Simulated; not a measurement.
## 1T-ZrS2 bilayer, AB: dipole of the cell against applied field, fitted and tested on a withheld row

System: 1T-ZrS2 bilayer, AB, 4 S and 2 Zr in the cell. Cell as run: a = 3.646, b = 3.646, c = 26.810 Å, angles 90.0, 90.0, 120.0°, 6 atoms. From the study “1T-ZrS2 bilayer (AB) in a perpendicular field”.

Method: plane-wave DFT, PBE-D3(BJ), built-in PAW; response to a field along the normal, atoms held. The program's warnings: xc potential rough in thin density. Semilocal functionals give gaps that are too small, and excitons are not included. Spin-orbit coupling is left out.

The table, with one value held back:

| applied field (V/Å) | dipole of the cell (e·Å) |
| --- | --- |
| -0.4 | -0.2438 |
| -0.3 | -0.1827 |
| -0.2 | ? |
| -0.1 | -0.0609 |
| -0.05 | -0.0304 |
| 0 | 0.0000 |
| 0.05 | 0.0304 |
| 0.1 | 0.0609 |
| 0.2 | 0.1218 |
| 0.3 | 0.1827 |
| 0.4 | 0.2438 |

**Question.** Fit the rows given and predict the dipole of the cell at applied field = -0.2 V/Å.

**Law.** In a weak field the induced dipole is proportional to the field, so the points should lie on a straight line whose intercept is the permanent dipole. In symbols, p = c0 + c1 F, with dipole of the cell in e·Å.

**Fit.** Least squares on 10 rows: the means are 0.02 for F and 0.01218 for the value; the sums about the means are Sxx = 0.561 and Sxy = 0.341804. So c1 = Sxy/Sxx = 0.609276 and c0 = 0.01218 − c1 × 0.02 = -5.5258e-6.

| applied field (V/Å) | computed | fit | computed − fit |
| --- | --- | --- | --- |
| -0.4 | -0.2438 | -0.24372 | -0.00008 |
| -0.3 | -0.1827 | -0.18279 | 0.00009 |
| -0.1 | -0.0609 | -0.06093 | 0.00003 |
| -0.05 | -0.0304 | -0.03047 | 0.00007 |
| 0 | 0.0000 | -0.00001 | 0.00001 |
| 0.05 | 0.0304 | 0.03046 | -0.00006 |
| 0.1 | 0.0609 | 0.06092 | -0.00002 |
| 0.2 | 0.1218 | 0.12185 | -0.00005 |
| 0.3 | 0.1827 | 0.18278 | -0.00008 |
| 0.4 | 0.2438 | 0.24370 | 0.00010 |

The slope, 0.609 e Å²/V, is the response of the cell; times 14.40 eV Å it is a polarisability volume α of 8.77 Å³. Over the cell's area of 11.51 Å², 4πα/A = 9.58 Å, which in a slab model is d (1 − 1/ε).

**Prediction.** At applied field = -0.2 V/Å the law predicts -0.12186 e·Å. The computed value is -0.1218 e·Å, within one unit of its last digit of the prediction. The row lies between fitted rows, so this is an interpolation. The miss is of the size of the rounding of the printed values.

Wall times in the study that this comes from, which may hold more runs than are used here (PBE-D3(BJ), ZrS2, 6 atoms, k-mesh 18×18×1, cutoff 420 eV), all on 4 threads of Intel Xeon at 2.50GHz (Skylake/Cascade Lake), shared host:

| run | runs | wall time |
| --- | --- | --- |
| SCF, bands and DOS | 1 | 30 s |
| SCF and bands | 10 | 31 to 84 s each |

[Hosts, paths, dates, database ids (printed as entryN), source tags and the programs' standing remarks are cut or masked in the printed files.]

[Maps of the electrostatic potential energy from the program leave out the sawtooth potential of an applied field or a dipole correction, so their vacuum need not be flat; planar profiles and work functions include it.]
